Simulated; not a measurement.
# Cost against accuracy for a junction: linear W chain, part 3 of 4

How cheap may the settings be?

DFT PBE, plane waves, PAW; relaxation of a chain's period (the session's first sound run).

So far, conductance of the junction (G₀): step 3 (the open system, lattice sites 14, setting base run) 3.35; step 5 (10 atoms, lattice sites 10) 3.27; step 6 (22 atoms, lattice sites 22) 3.33.

## Step 7: Transmission between the leads, box width 5 Å

Level of this step: DFT PBE, plane waves, PAW; transmission of a junction in a chain.

System of this step: linear W chain, one atom replaced by Si. The cell holds 14 atoms: 13 W and 1 Si. Its edges and angles: a = 5.000 Å, b = 5.000 Å, c = 31.185 Å, α = 90.0°, β = 90.0°, γ = 90.0°. The structure's axis is c.

From the base run, the box is changed in width: a narrow box couples the chain to its images, a wide one costs plane waves.

input.yaml

```yaml
crystal:
  lattice:
    - [5.0, 0.0, 0.0]
    - [0.0, 5.0, 0.0]
    - [0.0, 0.0, 31.1846573983]
  atoms:
    - { symbol: W, position: [0.5, 0.5, 0.0] }
    - { symbol: W, position: [0.5, 0.5, 0.073531254] }
    - { symbol: W, position: [0.5, 0.5, 0.147062508] }
    - { symbol: W, position: [0.5, 0.5, 0.220593761] }
    - { symbol: W, position: [0.5, 0.5, 0.294125015] }
    - { symbol: W, position: [0.5, 0.5, 0.367656269] }
    - { symbol: W, position: [0.5, 0.5, 0.441187523] }
    - { symbol: Si, position: [0.5, 0.5, 0.5] }
    - { symbol: W, position: [0.5, 0.5, 0.558812477] }
    - { symbol: W, position: [0.5, 0.5, 0.632343731] }
    - { symbol: W, position: [0.5, 0.5, 0.705874985] }
    - { symbol: W, position: [0.5, 0.5, 0.779406239] }
    - { symbol: W, position: [0.5, 0.5, 0.852937492] }
    - { symbol: W, position: [0.5, 0.5, 0.926468746] }
kpoints:
  mp_grid: { grid: [1, 1, 4] }
scf:
  occupations: { method: fermi_dirac, width: 0.05 }
hamiltonian:
  xc: pbe
output:
  transmission:
    e_range: [-2, 2]
    de: 0.035
    kmesh: [1, 1]
    reduced_basis: true
    leads: [[13, 0]]
  write_potential: true
  write_density: true
  volumetric_format: npy
```

On the command line:

```sh
$ dft run input.yaml --threads 4 --pin off --max-ram 8192MiB --backend cpu --events-out ev --progress --plain --runs-dir out
```

Numbers of over 12 decimals in the logs are rounded to 6 here.

The log of the run:

```text
[...]
Crystal: 14 atoms, lattice volume = 779.616 Å³
Basis set: ecut = 420 eV, 15325 PW (Γ)
Bands: 112, of which v1, the nominal top of the filled ones, is band 93 counted from 1 (92 counted from 0)
Symmetry: 16 space group operations
[...]
k-points: 3 of 4
[...]
SCF iter   1: F=—  HF=-135565.203624 eV  |F-HF|=—  |Δ(HF+E_count)|=         —  Δρ=1.28e-2  dr2=4.29e0  ethr=1.77e-3  ⟨swp⟩=6.3  Hψ=1224  notcnv=0
[...]
SCF iter  11: F=-135565.208143 eV  HF=-135565.208143 eV  |F-HF|=1.97e-8  |Δ(HF+E_count)|=   6.00e-8  Δρ=1.17e-6  dr2=3.15e-8  ethr=5.38e-11  ⟨swp⟩=2.0  Hψ=590  notcnv=0
SCF 1 converged in 11 iterations: F = -135565.208143 eV  dr2 = 3.15e-8
[...]
transmission: 39 of 234 steps passed
transmission: 78 of 234 steps passed
[...]
transmission: 234 of 234 steps passed
SCF converged after 11 iterations
Free energy (F): -135565.208143 eV
[...]
Internal energy: -135564.958135 eV  (E = F + TS)
E sigma→0 (E₀):  -135565.083139 eV
Entropy (-TS):   -0.250008 eV (-17.858 meV/atom)
Fermi energy:    2.629997 eV
[...]
--- Band table (eV) ---
  k-point 0: bands = [... 89 lower, 2.3113, 2.4100, 2.5247, 2.5411, 2.5798, 2.7223, 2.7247, 2.9972, ... 15 higher]
  k-point 1: bands = [... 89 lower, 2.5035, 2.5272, 2.5272, 2.5651, 2.6001, 2.7438, 2.7640, 2.9120, ... 15 higher]
  k-point 2: bands = [... 89 lower, 2.4682, 2.5512, 2.5592, 2.7634, 2.8054, 2.8082, 2.8082, 2.8134, ... 15 higher]
--- Transmission ---
  basis      : 221 plane waves across, 39 finite elements along
  points     : 1, standing for a mesh of 1 x 1
  unconverged: the k-mesh may be too coarse, since an axis without vacuum has one point: set a kmesh with more there, and mesh_tolerance
[...]
filled         : 10.1 meV over the level at which it is neutral
    channels       : 6.000000e0 a spin
[...]
junction   : crystal 0 to crystal 0, 0.45 to 29.34 Å
    transmission   : 3.056198e0 a spin
[...]
conductance    : 9.4520e14 S/m² at 300 K (9.4505e14 on every other energy)
[...]
resistance     : 5.2022e-4 Ω µm² beyond half of each lead's own
```

Wall time 13 s (4 threads of Intel Xeon Platinum 8488C (Sapphire Rapids), shared host); peak memory 1.4 GiB.

The run finished; it serves as a test, and its numbers are not taken as the result.

The two runs compared:

| quantity | this run | sound run | difference |
| --- | --- | --- | --- |
| energy at zero smearing (eV) | -135565.08 | -135555.02 | -10.1 |
| transmission at the energy nearest the Fermi level, one spin | 3.0562 | 3.3579 | -0.302 |
| step of the lead's Hamiltonian (meV) | 54.3 | 10.3 | 44 |
| conductance of the lead as this run defines it (G₀) | 5.9999 | 6.0000 | -1.1e-4 |
| conductance of the junction (G₀) | 3.0498 | 3.3506 | -0.301 |

One result that differs is the step of the lead's Hamiltonian, 54.3 meV against 10.3 meV.

## Step 8: Transmission between the leads, box width 6 Å

From the base run, the box is changed in width: a narrow box couples the chain to its images, a wide one costs plane waves.

The cell differs from the one that the last finished run ended in (a 5.000 → 6.000 Å, b 5.000 → 6.000 Å).

Changes to input.yaml since step 7:

```diff
@@ -2,4 +2,4 @@
   lattice:
-    - [5.0, 0.0, 0.0]
-    - [0.0, 5.0, 0.0]
+    - [6.0, 0.0, 0.0]
+    - [0.0, 6.0, 0.0]
     - [0.0, 0.0, 31.1846573983]
```

The log of the run:

```text
[...]
Crystal: 14 atoms, lattice volume = 1122.648 Å³
Basis set: ecut = 420 eV, 21797 PW (Γ)
Bands: 112, of which v1, the nominal top of the filled ones, is band 93 counted from 1 (92 counted from 0)
Symmetry: 16 space group operations
[...]
k-points: 3 of 4
[...]
basis      : 317 plane waves across, 39 finite elements along
  points     : 1, standing for a mesh of 1 x 1
[...]
filled         : 16.6 meV over the level at which it is neutral
    channels       : 6.000000e0 a spin
[...]
junction   : crystal 0 to crystal 0, 0.45 to 29.34 Å
    transmission   : 3.270367e0 a spin
[...]
conductance    : 7.0331e14 S/m² at 300 K (7.0329e14 on every other energy)
[...]
resistance     : 6.4747e-4 Ω µm² beyond half of each lead's own
[key lines of the parts left out:]
SCF converged after 12 iterations
Free energy (F): -135557.865416 eV
Fermi energy:    0.497930 eV
```

Elapsed: 24 s, on 4 threads; peak memory 2 GiB.

The conductance is 3.27 G₀, with 6 channels a spin open in the lead. The conductance lies -2.5 % from that of the first transmission run. The cell's energy moves by -2.72 eV against the base run, a measure of how much the chain feels its images. The lead's Hamiltonian steps by 16.5 meV, which the program lets pass, though it counts in the error estimate.

## Step 9: Transmission, box width 10 Å

From the base run, the box is changed in width: a narrow box couples the chain to its images, a wide one costs plane waves.

The cell differs from that of the last finished run only in the vacuum's length (a 6.000 → 10.000 Å, b 6.000 → 10.000 Å).

Changes to input.yaml since step 8:

```diff
@@ -2,4 +2,4 @@
   lattice:
-    - [6.0, 0.0, 0.0]
-    - [0.0, 6.0, 0.0]
+    - [10.0, 0.0, 0.0]
+    - [0.0, 10.0, 0.0]
     - [0.0, 0.0, 31.1846573983]
```

The log of the run:

```text
[...]
Crystal: 14 atoms, lattice volume = 3118.466 Å³
Basis set: ecut = 420 eV, 61005 PW (Γ)
Bands: 112, of which v1, the nominal top of the filled ones, is band 93 counted from 1 (92 counted from 0)
Symmetry: 16 space group operations
[...]
k-points: 3 of 4
[...]
basis      : 877 plane waves across, 39 finite elements along
  points     : 1, standing for a mesh of 1 x 1
[...]
filled         : 0.8 meV under the level at which it is neutral
    channels       : 6.000000e0 a spin
[...]
junction   : crystal 0 to crystal 0, 0.45 to 29.34 Å
    transmission   : 3.367205e0 a spin
[...]
conductance    : 2.6029e14 S/m² at 300 K (2.6025e14 on every other energy)
[...]
resistance     : 1.6908e-3 Ω µm² beyond half of each lead's own
[key lines of the parts left out:]
SCF converged after 9 iterations
Free energy (F): -135554.641376 eV
Fermi energy:    -2.791905 eV
```

It took 96 s on 4 threads; peak memory 5.1 GiB.

The transmission, one spin by energy, zero at the Fermi level:

| energy (eV) | transmission, one spin |
| --- | --- |
| -2.000 | 2.96 |
| -1.790 | 2.94 |
| -1.615 | 2.92 |
| -1.405 | 2.90 |
| -1.195 | 2.88 |
| -0.985 | 2.87 |
| -0.810 | 2.87 |
| -0.600 | 2.94 |
| -0.390 | 3.07 |
| -0.215 | 3.20 |
| -0.005 | 3.37 |
| 0.205 | 3.30 |
| 0.415 | 3.26 |
| 0.590 | 3.24 |
| 0.800 | 3.23 |
| 1.010 | 3.26 |
| 1.185 | 3.25 |
| 1.395 | 3.11 |
| 1.605 | 2.76 |
| 1.815 | 1.38 |

The conductance is 3.36 G₀, with 6 channels a spin open in the lead. The conductance lies +0.3 % from that of the first transmission run. The cell's energy moves by +0.49 eV against the base run, a measure of how much the chain feels its images. The lead's Hamiltonian steps by 11.9 meV, which the program lets pass, though it counts in the error estimate.

## Step 10: The open system, 14 atoms, cutoff 250 eV

From the base run, the cutoff is changed: it sets the number of plane waves, and with it time and memory. Against the base run, the cutoff is 250 eV against 420.

Changes to input.yaml since step 9:

```diff
@@ -2,4 +2,4 @@
   lattice:
-    - [10.0, 0.0, 0.0]
-    - [0.0, 10.0, 0.0]
+    - [7.5, 0.0, 0.0]
+    - [0.0, 7.5, 0.0]
     - [0.0, 0.0, 31.1846573983]
@@ -36 +36,3 @@
   volumetric_format: npy
+basis:
+  ecutwfc: "250 eV"
```

The log of the run:

```text
Warning: basis.ecutwfc = 250 eV is below the records' recommended 420 eV, and the density's cutoff is lower with it unless basis.ecutrho_ratio is high enough to keep the records' density cutoff: compare with a run at a higher cutoff
[...]
Crystal: 14 atoms, lattice volume = 1754.137 Å³
Basis set: ecut = 250 eV, 15821 PW (Γ)
Bands: 112, of which v1, the nominal top of the filled ones, is band 93 counted from 1 (92 counted from 0)
Symmetry: 16 space group operations
[...]
k-points: 3 of 4
[...]
SCF iter   1: F=—  HF=-135548.393693 eV  |F-HF|=—  |Δ(HF+E_count)|=         —  Δρ=9.57e-3  dr2=1.21e0  ethr=1.77e-3  ⟨swp⟩=7.0  Hψ=1262  notcnv=0
[...]
SCF iter  10: F=-135548.647003 eV  HF=-135548.647003 eV  |F-HF|=1.75e-8  |Δ(HF+E_count)|=   6.16e-8  Δρ=6.41e-7  dr2=2.85e-8  ethr=5.38e-11  ⟨swp⟩=3.7  Hψ=775  notcnv=0
SCF 1 converged in 10 iterations: F = -135548.647003 eV  dr2 = 2.85e-8
[...]
transmission: 31 of 186 steps passed
transmission: 62 of 186 steps passed
[...]
transmission: 186 of 186 steps passed
[...]
SCF converged after 10 iterations
Free energy (F): -135548.647003 eV
[...]
Internal energy: -135548.422480 eV  (E = F + TS)
E sigma→0 (E₀):  -135548.534742 eV
Entropy (-TS):   -0.224523 eV (-16.037 meV/atom)
Fermi energy:    -1.324642 eV
[...]
--- Band table (eV) ---
  k-point 0: bands = [... 89 lower, -1.6279, -1.6011, -1.4993, -1.4747, -1.2252, -1.2046, -1.1571, -1.0411, ... 15 higher]
  k-point 1: bands = [... 89 lower, -1.6455, -1.5104, -1.4736, -1.4499, -1.2597, -1.2375, -1.0959, -1.0048, ... 15 higher]
  k-point 2: bands = [... 89 lower, -1.4216, -1.3743, -1.3743, -1.2943, -1.2710, -1.2653, -1.2653, -1.1756, ... 15 higher]
--- Transmission ---
  basis      : 293 plane waves across, 31 finite elements along
  points     : 1, standing for a mesh of 1 x 1
[...]
filled         : 27.9 meV over the level at which it is neutral
    channels       : 6.000000e0 a spin
[...]
junction   : crystal 0 to crystal 0, 0.45 to 29.34 Å
    transmission   : 3.343556e0 a spin
[...]
conductance    : 4.5962e14 S/m² at 300 K (4.5955e14 on every other energy)
[...]
resistance     : 9.6577e-4 Ω µm² beyond half of each lead's own
```

The job ended after 22 s (4 threads; peak memory 1.6 GiB).

The run finished; it serves as a test, and its numbers are not taken as the result.

The two runs compared:

| quantity | this run | sound run | difference |
| --- | --- | --- | --- |
| energy at zero smearing (eV) | -135548.53 | -135555.02 | 6.49 |
| transmission at the energy nearest the Fermi level, one spin | 3.3436 | 3.3579 | -0.0144 |
| step of the lead's Hamiltonian (meV) | 10.1 | 10.3 | -0.200 |
| conductance of the junction (G₀) | 3.3368 | 3.3506 | -0.0138 |

## Step 11: Transmission between the leads, 14 atoms, cutoff 330 eV

From the base run, the cutoff is changed: it sets the number of plane waves, and with it time and memory. Against the base run, the cutoff is 330 eV against 420.

Changes to input.yaml since step 10:

```diff
@@ -37,2 +37,2 @@
 basis:
-  ecutwfc: "250 eV"
+  ecutwfc: "330 eV"
```

The log of the run:

```text
[...]
Crystal: 14 atoms, lattice volume = 1754.137 Å³
Basis set: ecut = 330 eV, 23813 PW (Γ)
Bands: 112, of which v1, the nominal top of the filled ones, is band 93 counted from 1 (92 counted from 0)
Symmetry: 16 space group operations
[...]
k-points: 3 of 4
[...]
basis      : 385 plane waves across, 35 finite elements along
  points     : 1, standing for a mesh of 1 x 1
[...]
filled         : 3.3 meV over the level at which it is neutral
    channels       : 6.000000e0 a spin
[...]
junction   : crystal 0 to crystal 0, 0.45 to 29.34 Å
    transmission   : 3.357974e0 a spin
[...]
conductance    : 4.6153e14 S/m² at 300 K (4.6146e14 on every other energy)
[...]
resistance     : 9.5677e-4 Ω µm² beyond half of each lead's own
[key lines of the parts left out:]
SCF converged after 10 iterations
Free energy (F): -135555.034585 eV
Fermi energy:    -1.324335 eV
```

The job ended after 24 s (4 threads; peak memory 2.2 GiB; 89 s of CPU time).

The transmission, one spin by energy, zero at the Fermi level:

energy (eV), transmission, one spin and a bar from the least value:
```
   -2.000       2.96 ###############
   -1.790       2.94 ##############
   -1.615       2.92 #############
   -1.405       2.90 ############
   -1.195       2.87 ###########
   -0.985       2.86 ###########
   -0.810       2.87 ###########
   -0.600       2.93 ##############
   -0.390       3.06 ###################
   -0.215       3.20 ########################
   -0.005       3.36 ##############################
    0.205       3.29 ###########################
    0.415       3.24 #########################
    0.590       3.22 #########################
    0.800       3.20 ########################
    1.010       3.24 #########################
    1.185       3.24 #########################
    1.395       3.15 ######################
    1.605       2.97 ###############
    1.815       2.58
```

The conductance is 3.35 G₀, with 6 channels a spin open in the lead. The conductance lies +0.0 % from that of the first transmission run. The lead's Hamiltonian steps by 10.2 meV, which the program lets pass, though it counts in the error estimate.

## Step 12: Transmission between the leads, 14 atoms, cutoff 550 eV

From the base run, the cutoff is changed: it sets the number of plane waves, and with it time and memory. Against the base run, the cutoff is 550 eV against 420.

Changes to input.yaml since step 11:

```diff
@@ -37,2 +37,2 @@
 basis:
-  ecutwfc: "330 eV"
+  ecutwfc: "550 eV"
```

The log of the run:

```text
[...]
Crystal: 14 atoms, lattice volume = 1754.137 Å³
Basis set: ecut = 550 eV, 51423 PW (Γ)
Bands: 112, of which v1, the nominal top of the filled ones, is band 93 counted from 1 (92 counted from 0)
Symmetry: 16 space group operations
[...]
k-points: 3 of 4
[...]
basis      : 657 plane waves across, 45 finite elements along
  points     : 1, standing for a mesh of 1 x 1
[...]
filled         : 2.6 meV over the level at which it is neutral
    channels       : 6.000000e0 a spin
[...]
junction   : crystal 0 to crystal 0, 0.45 to 29.34 Å
    transmission   : 3.357868e0 a spin
[...]
conductance    : 4.6151e14 S/m² at 300 K (4.6144e14 on every other energy)
[...]
resistance     : 9.5684e-4 Ω µm² beyond half of each lead's own
[key lines of the parts left out:]
SCF converged after 10 iterations
Free energy (F): -135555.144100 eV
Fermi energy:    -1.324519 eV
```

It took 59 s on 4 threads; peak memory 4.3 GiB; 3.7 min of CPU time.

The transmission, one spin by energy, zero at the Fermi level:

| energy (eV) | transmission, one spin |
| --- | --- |
| -2.000 | 2.96 |
| -1.895 | 2.95 |
| -1.790 | 2.94 |
| -1.685 | 2.93 |
| -1.615 | 2.92 |
| -1.510 | 2.91 |
| -1.405 | 2.89 |
| -1.300 | 2.88 |
| -1.195 | 2.87 |
| -1.090 | 2.86 |
| -0.985 | 2.86 |
| -0.915 | 2.86 |
| -0.810 | 2.87 |
| -0.705 | 2.89 |
| -0.600 | 2.93 |
| -0.495 | 3.01 |
| -0.390 | 3.06 |
| -0.285 | 3.13 |
| -0.215 | 3.20 |
| -0.110 | 3.31 |
| -0.005 | 3.36 |
| 0.100 | 3.33 |
| 0.205 | 3.29 |
| 0.310 | 3.26 |
| 0.415 | 3.24 |
| 0.485 | 3.23 |
| 0.590 | 3.22 |
| 0.695 | 3.21 |
| 0.800 | 3.20 |
| 0.905 | 3.22 |
| 1.010 | 3.24 |
| 1.115 | 3.25 |
| 1.185 | 3.24 |
| 1.290 | 3.21 |
| 1.395 | 3.15 |
| 1.500 | 3.09 |
| 1.605 | 2.97 |
| 1.710 | 2.80 |
| 1.815 | 2.58 |
| 1.885 | 2.32 |

The conductance is 3.35 G₀, with 6 channels a spin open in the lead. The conductance lies -0.0 % from that of the first transmission run. The lead's Hamiltonian steps by 10.3 meV, which the program lets pass, though it counts in the error estimate.

## Step 13: The open system, smearing width 0.2 eV

From the base run, the smearing is changed: with few k-points along the long cell it bears on where the Fermi level falls and on how levels near it are filled.

Changes to input.yaml since step 12:

```diff
@@ -23,3 +23,3 @@
 scf:
-  occupations: { method: fermi_dirac, width: 0.05 }
+  occupations: { method: fermi_dirac, width: 0.2 }
 hamiltonian:
@@ -36,3 +36 @@
   volumetric_format: npy
-basis:
-  ecutwfc: "550 eV"
```

The log of the run:

```text
band count auto-derived: 127 (N_el = 186.0; filled up to band 93; 112 by the electrons, moments and atoms)
[...]
Crystal: 14 atoms, lattice volume = 1754.137 Å³
Basis set: ecut = 420 eV, 34345 PW (Γ)
Bands: 127, of which v1, the nominal top of the filled ones, is band 93 counted from 1 (92 counted from 0)
Symmetry: 16 space group operations
[...]
k-points: 3 of 4
[...]
SCF iter   1: F=—  HF=-135556.545989 eV  |F-HF|=—  |Δ(HF+E_count)|=         —  Δρ=5.62e-3  dr2=9.47e-1  ethr=1.77e-3  ⟨swp⟩=6.3  Hψ=1545  notcnv=0
[...]
SCF iter   9: F=-135556.953862 eV  HF=-135556.953862 eV  |F-HF|=1.15e-8  |Δ(HF+E_count)|=   2.91e-7  Δρ=1.07e-6  dr2=3.14e-8  ethr=5.38e-11  ⟨swp⟩=3.3  Hψ=1109  notcnv=0
SCF 1 converged in 9 iterations: F = -135556.953862 eV  dr2 = 3.14e-8
[...]
transmission: 39 of 234 steps passed
transmission: 78 of 234 steps passed
[...]
transmission: 234 of 234 steps passed
[...]
SCF converged after 9 iterations
Free energy (F): -135556.953862 eV
[...]
Internal energy: -135553.009866 eV  (E = F + TS)
E sigma→0 (E₀):  -135554.981864 eV
Entropy (-TS):   -3.943996 eV (-281.714 meV/atom)
Fermi energy:    -1.311461 eV
[...]
--- Band table (eV) ---
  k-point 0: bands = [... 89 lower, -1.6334, -1.5958, -1.5036, -1.4795, -1.2157, -1.1962, -1.1443, -1.0279, ... 30 higher]
  k-point 1: bands = [... 89 lower, -1.6507, -1.5039, -1.4792, -1.4562, -1.2480, -1.2271, -1.0847, -0.9916, ... 30 higher]
  k-point 2: bands = [... 89 lower, -1.4317, -1.3792, -1.3792, -1.2790, -1.2627, -1.2627, -1.2569, -1.1662, ... 30 higher]
--- Transmission ---
  basis      : 497 plane waves across, 39 finite elements along
  points     : 1, standing for a mesh of 1 x 1
[...]
filled         : 27.5 meV over the level at which it is neutral
    channels       : 6.000000e0 a spin
[...]
junction   : crystal 0 to crystal 0, 0.45 to 29.34 Å
    transmission   : 3.206961e0 a spin
[...]
conductance    : 4.4188e14 S/m² at 300 K (4.4190e14 on every other energy)
[...]
resistance     : 1.0531e-3 Ω µm² beyond half of each lead's own
```

It took 39 s on 4 threads; peak memory 3.2 GiB.

The run finished; it serves as a test, and its numbers are not taken as the result.

The two runs compared:

| quantity | this run | sound run | difference |
| --- | --- | --- | --- |
| energy at zero smearing (eV) | -135554.98 | -135555.02 | 0.0391 |
| transmission at the energy nearest the Fermi level, one spin | 3.2070 | 3.3579 | -0.151 |
| step of the lead's Hamiltonian (meV) | 7.2 | 10.3 | -3.10 |
| conductance of the junction (G₀) | 3.2080 | 3.3506 | -0.143 |

The two runs differ clearly in the step of the lead's Hamiltonian: 7.2 meV against 10.3 meV.

(Continued in part 4 of 4.)

[Logs are printed without paths, hosts, clocks, repeated set-up lines and the standing remarks that a program may print on its own settings, such as how far it seeks lower states.]

[Hosts, paths, dates, database ids (printed as entryN), source tags and the programs' standing remarks are cut or masked in the printed files.]
